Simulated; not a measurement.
# Calculated records

## SrV2Fe2: relaxing a made-up structure

The structure is trigonal, space group P-3m1 (No. 164). The conventional cell has a = 3.791 Å, b = 3.791 Å, c = 7.380 Å, α = 90.00°, β = 90.00°, γ = 120.00°. Nearest to Sr lie 6 Fe at 3.14 Å. Fe has 4 V at 2.22 to 2.29 Å and 3 Sr at 3.14 Å nearest. V has 4 Fe at 2.22 to 2.29 Å nearest. Farther neighbours are not listed.

```
method               : DFT, PBEsol, plane-wave PAW, default files, scalar-relativistic, ferromagnetic start, cell and ions relaxed at zero pressure
program              : unnamed code
settings             : cutoff 420 eV, 8×8×4 k-mesh, Fermi-Dirac occupations, smearing width 0.05 eV, collinear spin, starting moments 0 3 3 2 2 μB
cost                 : 1 run, 2.2 min in all on 4 threads of Arm Neoverse V2, shared host (the runs of this entry)
notes                : In doubt: warnings of the run leave room for a lower electronic state, so energies may not be the lowest and differences between runs may mislead. The program’s warnings: earlier solves read negative, negative dielectric reading and seeded moment not kept.
space group, relaxed : P-3m1
conventional cell    : a = 3.791, b = 3.791, c = 7.380 Å; α = 90.0°, β = 90.0°, γ = 120.0°
volume per atom      : 18.37 Å³ (guess 19.15)
total moment         : 0.00 μB in the cell of 5 atoms
```

SrV2Fe2 relaxes to P-3m1 with a = 3.791, b = 3.791 and c = 7.380 Å. The guessed volume was 4 % too large.

[Logs are printed without paths, hosts, clocks, repeated set-up lines and the standing remarks that a program may print on its own settings, such as how far it seeks lower states.]

[Hosts, paths, dates, database ids (printed as entryN), source tags and the programs' standing remarks are cut or masked in the printed files.]
